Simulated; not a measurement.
# SnS2 (2H monolayer): the gap up the ladder of methods

Aim: the gap of SnS2 (2H monolayer) at several levels of theory on one structure, with the time that each takes.

Calculated with an electronic-structure code; density functionals, hybrids and G0W0, plane waves, PAW.

Report form: the programs' logs are mostly left out.

In doubt: masses and optical values from hybrid runs of this build are listed as unsure (step 7), which bears on the screening that GW takes from such a start.

## 1. Starting point

The cell holds 3 atoms: 1 Sn and 2 S. Cell: a = 3.614 Å, b = 3.614 Å, c = 29.700 Å, α = 90.0°, β = 90.0°, γ = 120.0°. Vacuum lies along c.

The structure was relaxed with PBE. The runs that relaxed it are not among those shown. The Coulomb interaction is cut off across the vacuum.

The logs state that the PAW files were generated under PBE.

## 2. PBE on the 6×6×1 mesh

Levels along a band path and on the mesh show where this functional puts the band edges.

This step: DFT, PBE, plane waves, PAW; PAW set soft_1.

input.yaml

```yaml
crystal:
  lattice:
    - [3.614401902, 0.0, 0.0]
    - [-1.807200951, 3.1301638666, 0.0]
    - [0.0, 0.0, 29.7]
  atoms:
    - { symbol: Sn, position: [0.3333333333, 0.6666666667, 0.5] }
    - { symbol: S, position: [0.6666666667, 0.3333333333, 0.5544052191] }
    - { symbol: S, position: [0.6666666667, 0.3333333333, 0.4455947809] }
  periodic: [true, true, false]
kpoints:
  mp_grid: { grid: [6, 6, 1] }
  band_path:
    path:
      - [0, 0, 0]
      - [0.5, 0, 0]
      - [0.3333333333333, 0.3333333333333, 0]
      - [0, 0, 0]
    npoints: 10
hamiltonian:
  xc: pbe
  pseudopotentials: { kind: paw, paw: { folder: soft_1 } }
scf:
  occupations: { method: fermi_dirac, width: 0.02 }
  n_extra_bands: 5
output:
  eigenvalues: true
  forces: true
  stress: true
  write_density: true
  write_potential: true
  elf: true
  volumetric_format: npy
```

The run is started by

```bash
$ dft run input.yaml --threads 4 --pin off --max-ram 17510MiB --backend cpu --events-out ev --progress --plain --runs-dir out
```

Wall time 3.8 s (4 threads of Arm Neoverse V1, shared host); peak memory 0.54 GiB; 14 s of CPU time.

This step gave:

* filled bands: 13
* gap: 0.7794 eV
* valence top at: Γ
* conduction bottom at: M
* least direct gap: 1.065 eV
* cell height: 29.70 Å
* thickness between outer atoms: 3.232 Å
* ionisation potential (top face): 6.420 eV
* electron affinity (top face): 5.640 eV

Over mesh and path the gap is 0.779 eV, from k = Γ to k = (0.500, 0.000, 0.000). The least direct gap found is 1.065 eV, at k = (0.500, 0.000, 0.000).

## 3. PBE+SOC on the 9×9×1 mesh

This run has two-component orbitals with spin-orbit coupling.

This step: DFT, PBE with spin-orbit coupling, plane waves, PAW; PAW set soft_1.

Edit input.yaml of step 2 so:

```diff
@@ -11,3 +11,3 @@
 kpoints:
-  mp_grid: { grid: [6, 6, 1] }
+  mp_grid: { grid: [9, 9, 1] }
   band_path:
@@ -21,6 +21,9 @@
   xc: pbe
-  pseudopotentials: { kind: paw, paw: { folder: soft_1 } }
+  pseudopotentials: { kind: paw_fr, paw: { folder: soft_1 } }
 scf:
   occupations: { method: fermi_dirac, width: 0.02 }
-  n_extra_bands: 5
+  n_extra_bands: 10
+magnetization:
+  noncollinear: true
+  spin_orbit: true
 output:
```

Wall time 32 s (4 threads); peak memory 1.2 GiB.

This step gave:

```
filled bands                    : 26
gap                             : 0.7519 eV
valence top at                  : Γ
conduction bottom at            : M
least direct gap                : 1.068 eV
cell height                     : 29.70 Å
thickness between outer atoms   : 3.232 Å
ionisation potential (top face) : 6.390 eV
electron affinity (top face)    : 5.638 eV
```

Over mesh and path the gap is 0.752 eV, from k = Γ to k = (0.500, 0.000, 0.000). The least direct gap found is 1.068 eV, at k = Γ. On the 9×9×1 mesh alone the same run gives 0.823 eV, so that mesh misses an edge of PBE+SOC: 0.823 − 0.752 = +0.071 eV. PBE+SOC against PBE: 0.752 − 0.779 = −0.027 eV. The runs also differ in mesh (6×6×1 and 9×9×1), so how much of this comes from spin-orbit coupling alone is not known. The program's warnings for this run: xc potential rough in thin density.

## 4. HSE06 on the 6×6×1 mesh

HSE06 mixes in a quarter of exact exchange at short range.

This step: DFT, HSE06, plane waves, PAW; PAW set soft_1.

input.yaml

```yaml
crystal:
  lattice:
    - [3.614401902, 0.0, 0.0]
    - [-1.807200951, 3.1301638666, 0.0]
    - [0.0, 0.0, 29.7]
  atoms:
    - { symbol: Sn, position: [0.3333333333, 0.6666666667, 0.5] }
    - { symbol: S, position: [0.6666666667, 0.3333333333, 0.5544052191] }
    - { symbol: S, position: [0.6666666667, 0.3333333333, 0.4455947809] }
  periodic: [true, true, false]
kpoints:
  mp_grid: { grid: [6, 6, 1] }
  band_path:
    path: [[0.0, 0.0, 0.0], [0.5, 0.0, 0.0], [0.3333333333, 0.3333333333, 0.0]]
    npoints: 1
hamiltonian:
  xc: hse06
  pseudopotentials: { kind: paw, paw: { folder: soft_1 } }
scf:
  occupations: { method: fixed }
  n_extra_bands: 5
  convergence: { dr2_threshold: 1.0e-10 }
output:
  eigenvalues: true
  write_density: true
  write_potential: true
  elf: true
  volumetric_format: npy
```

Wall time 50 s (4 threads); peak memory 4.1 GiB.

This step gave:

```
gap                             : 1.508 eV
valence top at                  : Γ
conduction bottom at            : M
least direct gap                : 1.837 eV
ionisation potential (top face) : 6.993 eV
electron affinity (top face)    : 5.485 eV
exact-exchange fraction         : 0.25
```

Over mesh and listed points the gap is 1.508 eV, from k = Γ to k = (0.500, 0.000, 0.000). The least direct gap found is 1.837 eV, at k = Γ. HSE06 against PBE: 1.508 − 0.779 = +0.729 eV, with the same mesh, files and cutoff, and both edges at the same k points. The program's warnings for this run: xc potential rough in thin density.

## 5. PBE0 on the 6×6×1 mesh

PBE0 mixes in a quarter of exact exchange at all distances.

This step: DFT, PBE0, plane waves, PAW; PAW set soft_1.

Edit input.yaml of step 4 so:

```diff
@@ -16,3 +16,3 @@
 hamiltonian:
-  xc: hse06
+  xc: pbe0
   pseudopotentials: { kind: paw, paw: { folder: soft_1 } }
@@ -21,8 +21,3 @@
   n_extra_bands: 5
-  convergence: { dr2_threshold: 1.0e-10 }
 output:
   eigenvalues: true
-  write_density: true
-  write_potential: true
-  elf: true
-  volumetric_format: npy
```

Elapsed: 48 s, on 4 threads; peak memory 4.1 GiB.

Numbers from this step:

```yaml
gap: 2.214 eV
valence_top_at: Γ
conduction_bottom_at: M
least_direct_gap: 2.520 eV
ionisation_potential_top_face: 7.361 eV
electron_affinity_top_face: 5.147 eV
exact_exchange_fraction: 0.25
```

Over mesh and listed points the gap is 2.214 eV, from k = Γ to k = (0.500, 0.000, 0.000). The least direct gap found is 2.520 eV, at k = Γ. PBE0 against HSE06: 2.214 − 1.508 = +0.706 eV, with the same mesh, files and cutoff, and both edges at the same k points.

## 6. G0W0@PBE, 6×6×1 mesh, 651 empty bands, screening to 90 eV, PAW set soft_1 files

G0W0 replaces the xc potential by a self-energy built once from the orbitals of the start. Levels are corrected in the window of bands that the input names, at points of the mesh.

This step: G0W0 on PBE, plane waves, PAW; PAW set soft_1.

Edit input.yaml of step 5 so:

```diff
@@ -12,7 +12,4 @@
   mp_grid: { grid: [6, 6, 1] }
-  band_path:
-    path: [[0.0, 0.0, 0.0], [0.5, 0.0, 0.0], [0.3333333333, 0.3333333333, 0.0]]
-    npoints: 1
 hamiltonian:
-  xc: pbe0
+  xc: pbe
   pseudopotentials: { kind: paw, paw: { folder: soft_1 } }
@@ -20,4 +17,8 @@
   occupations: { method: fixed }
-  n_extra_bands: 5
-output:
-  eigenvalues: true
+  convergence: { dr2_threshold: 1.0e-10 }
+gw:
+  n_empty_bands: 651
+  ecut_chi: 90.0
+  qp_bands: [v2, c2]
+  qp_kpoints: band_edges
+  screening: { model: contour_deformation }
```

Run time: 10 min. Hardware: 4 threads; peak memory 7.5 GiB.

This step gave:

- bands summed: 664
- plane waves in the screening matrix: 639
- G0W0 gap over the corrected points: 1.963 eV
- k of the valence top: 0, 0, 0
- k of the conduction bottom: 0, -0.5, 0
- starting gap on the mesh: 0.7794 eV
- Z at the valence top: 0.7086
- Z at the conduction bottom: 0.7382
- least direct G0W0 gap over the corrected points: 2.234 eV

Over all 7 irreducible mesh points the G0W0 gap is 1.963 eV, from k = Γ to k = (0.000, -0.500, 0.000). The PBE gap of this run on the mesh is 0.779 eV. The two states that bound the G0W0 gap lie that far apart at the start, so the correction of the gap is 1.963 − 0.779 = +1.184 eV.

## 7. G0W0@HSE06, 6×6×1 mesh, 302 empty bands, screening to 54 eV, PAW set soft_1 files

This step: G0W0 on HSE06, plane waves, PAW; PAW set soft_1.

Edit input.yaml of step 6 so:

```diff
@@ -13,3 +13,3 @@
 hamiltonian:
-  xc: pbe
+  xc: hse06
   pseudopotentials: { kind: paw, paw: { folder: soft_1 } }
@@ -17,6 +17,5 @@
   occupations: { method: fixed }
-  convergence: { dr2_threshold: 1.0e-10 }
 gw:
-  n_empty_bands: 651
-  ecut_chi: 90.0
+  n_empty_bands: 302
+  ecut_chi: 54.0
   qp_bands: [v2, c2]
```

Elapsed: 5.1 min, on 4 threads; peak memory 4.1 GiB; 19 min of CPU time.

This step gave:

```yaml
bands_summed: 315
plane_waves_in_the_screening_matrix: 299
g0w0_gap_over_the_corrected_points: 2.405 eV
k_of_the_valence_top: 0, 0, 0
k_of_the_conduction_bottom: 0, -0.5, 0
starting_gap_on_the_mesh: 1.508 eV
z_at_the_valence_top: 0.7603
z_at_the_conduction_bottom: 0.7881
least_direct_g0w0_gap_over_the_corrected_points: 2.675 eV
```

Over all 7 irreducible mesh points the G0W0 gap is 2.405 eV, from k = Γ to k = (0.000, -0.500, 0.000). The HSE06 gap of this run on the mesh is 1.508 eV. The two states that bound the G0W0 gap lie that far apart at the start, so the correction of the gap is 2.405 − 1.508 = +0.897 eV. G0W0@HSE06 against G0W0@PBE with 315 bands (a further run, in the table below): 2.405 − 1.931 = +0.474 eV, with the same mesh, files and cutoffs, and both edges at the same k points.

## 8. The ladder

Each gap is the least one over the points named; times are wall times on shared hosts, not benchmarks. A G0W0 time includes the run's own self-consistent start. Runs with listed points see these and the mesh alone, so an edge that moves elsewhere is missed. Rows marked * are further runs, not shown as steps, whose inputs differ from the G0W0 step on the same start in the columns given; solver thresholds can differ too. Symmetry makes (0.500, 0.000, 0.000) and (0.000, -0.500, 0.000) one point.

```tsv
level	mesh	files, cutoff	bands summed, screening	points	gap (eV)	valence top	conduction bottom	least direct gap (eV)	time
PBE	6×6×1	soft_1 PAW, 420 eV	-	mesh and path	0.779	Γ	(0.500, 0.000, 0.000)	1.065	3.8 s
PBE+SOC	9×9×1	soft_1 PAW, 420 eV	-	mesh and path	0.752	Γ	(0.500, 0.000, 0.000)	1.068	32 s
HSE06	6×6×1	soft_1 PAW, 420 eV	-	mesh and listed points	1.508	Γ	(0.500, 0.000, 0.000)	1.837	50 s
PBE0	6×6×1	soft_1 PAW, 420 eV	-	mesh and listed points	2.214	Γ	(0.500, 0.000, 0.000)	2.520	48 s
G0W0@PBE*	6×6×1	soft_1 PAW, 420 eV	120, 27 eV	all 7 irreducible mesh points	1.941	Γ	(0.000, -0.500, 0.000)	2.188	25 s
G0W0@PBE*	6×6×1	soft_1 PAW, 420 eV	315, 54 eV	all 7 irreducible mesh points	1.931	Γ	(0.000, -0.500, 0.000)	2.199	2 min
G0W0@PBE	6×6×1	soft_1 PAW, 420 eV	664, 90 eV	all 7 irreducible mesh points	1.963	Γ	(0.000, -0.500, 0.000)	2.234	10 min
G0W0@PBE*	9×9×1	soft_1 PAW, 420 eV	315, 54 eV	all 12 irreducible mesh points	2.088	Γ	(0.000, 0.444, 0.000)	2.268	6.4 min
G0W0@PBE*	3×3×1	soft_1 PAW, 420 eV	315, 54 eV	all 3 irreducible mesh points	1.742	Γ	Γ	1.742	30 s
G0W0@HSE06	6×6×1	soft_1 PAW, 420 eV	315, 54 eV	all 7 irreducible mesh points	2.405	Γ	(0.000, -0.500, 0.000)	2.675	5.1 min
```

## 9. Outcome

| Quantity | Value |
| --- | --- |
| PBE, over mesh and path | 0.779 eV |
| PBE+SOC, over mesh and path | 0.752 eV |
| HSE06, over mesh and listed points | 1.508 eV |
| PBE0, over mesh and listed points | 2.214 eV |
| G0W0@PBE (664 bands, 6×6×1), over all 7 irreducible mesh points | 1.963 eV |
| G0W0@HSE06, over all 7 irreducible mesh points | 2.405 eV |
| known limits | finite bands, screening cutoff and k mesh; no spin-orbit coupling in G0W0; screening cutoff under 40 eV in some runs; crude mesh |

What this shows: The rows run from 0.752 eV (PBE+SOC) to 2.405 eV (G0W0@HSE06). They differ in mesh, bands and screening cutoff of G0W0 and the points over which the gap was sought as well as in level, so only pairs that share these are like for like. HSE06 against PBE: 1.508 − 0.779 = +0.729 eV, with the same mesh, files and cutoff, and both edges at the same k points. PBE0 against HSE06: 2.214 − 1.508 = +0.706 eV, with the same mesh, files and cutoff, and both edges at the same k points. G0W0@HSE06 against G0W0@PBE with 315 bands: 2.405 − 1.931 = +0.474 eV, with the same mesh, files and cutoffs, and both edges at the same k points. G0W0@PBE (664 bands, 6×6×1) moves the gap of its own start on the mesh by 1.963 − 0.779 = +1.184 eV, between the same two levels. Both edges that PBE shows over mesh and path lie at k points where levels were corrected. Levels at other points were not corrected, so a lower G0W0 gap elsewhere in the zone is not ruled out. G0W0@HSE06 moves the gap of its own start on the mesh by 2.405 − 1.508 = +0.897 eV, between the same two levels. Both edges that HSE06 shows over mesh and listed points lie at k points where levels were corrected. Levels at other points were not corrected, so a lower G0W0 gap elsewhere in the zone is not ruled out. What spin-orbit coupling does to the G0W0 levels was not computed, so no sum with the G0W0 gap is formed. For G0W0@PBE: from 120 bands and 27 eV to 664 bands and 90 eV the gap moves by 1.963 − 1.941 = +0.022 eV (rung by rung 1.941, 1.931, 1.963 eV); bands and screening cutoff rise together, so their parts are not told apart. The gap turns back along the series (1.941, 1.931, 1.963 eV), so no line is drawn and the limit is not known. The other G0W0 rows are shown at one basis each (315 bands), so their distance from the limit is not known here. With the 9×9×1 mesh in place of the 6×6×1 mesh and all else as in the G0W0@PBE row with 315 bands, the gap differs by 2.088 − 1.931 = +0.157 eV, and that of the start by 0.853 − 0.779 = +0.074 eV; an edge lies at another k point, so this need not be the shift of one pair of states. With the 3×3×1 mesh in place of the 6×6×1 mesh and all else as in the G0W0@PBE row with 315 bands, the gap differs by 1.742 − 1.931 = −0.189 eV, and that of the start by 1.038 − 0.779 = +0.259 eV; an edge lies at another k point, so this need not be the shift of one pair of states. The G0W0 runs are scalar-relativistic. G0W0 is shown with one set of atomic data (soft_1 PAW), so the error from the files is not known here. A screening cutoff under 40 eV is crude: G0W0@PBE with 120 bands at 27 eV. The 3×3×1 mesh is crude for this cell: the images of its supercell lie only 11 Å apart. Failed or unusable runs of this series, left out of the table: G0W0@PBE (6×6×1 mesh, soft_1 PAW files, 420 eV, 1196 empty bands) reached its time limit after 25 min.

[Paths, hosts, dates, memory and timing lines, banners, echoed tables and standing remarks are left out of the program output.]

[Logs are printed without paths, hosts, clocks, repeated set-up lines and the standing remarks that a program may print on its own settings, such as how far it seeks lower states.]

[Runs of the session that timed out or met a known fault of the program may be left out.]

[Cells called generated may have been cut or substituted from an entry of the Crystallography Open Database or the Materials Project.]

[Hosts, paths, dates, database ids (printed as entryN), source tags and the programs' standing remarks are cut or masked in the printed files.]
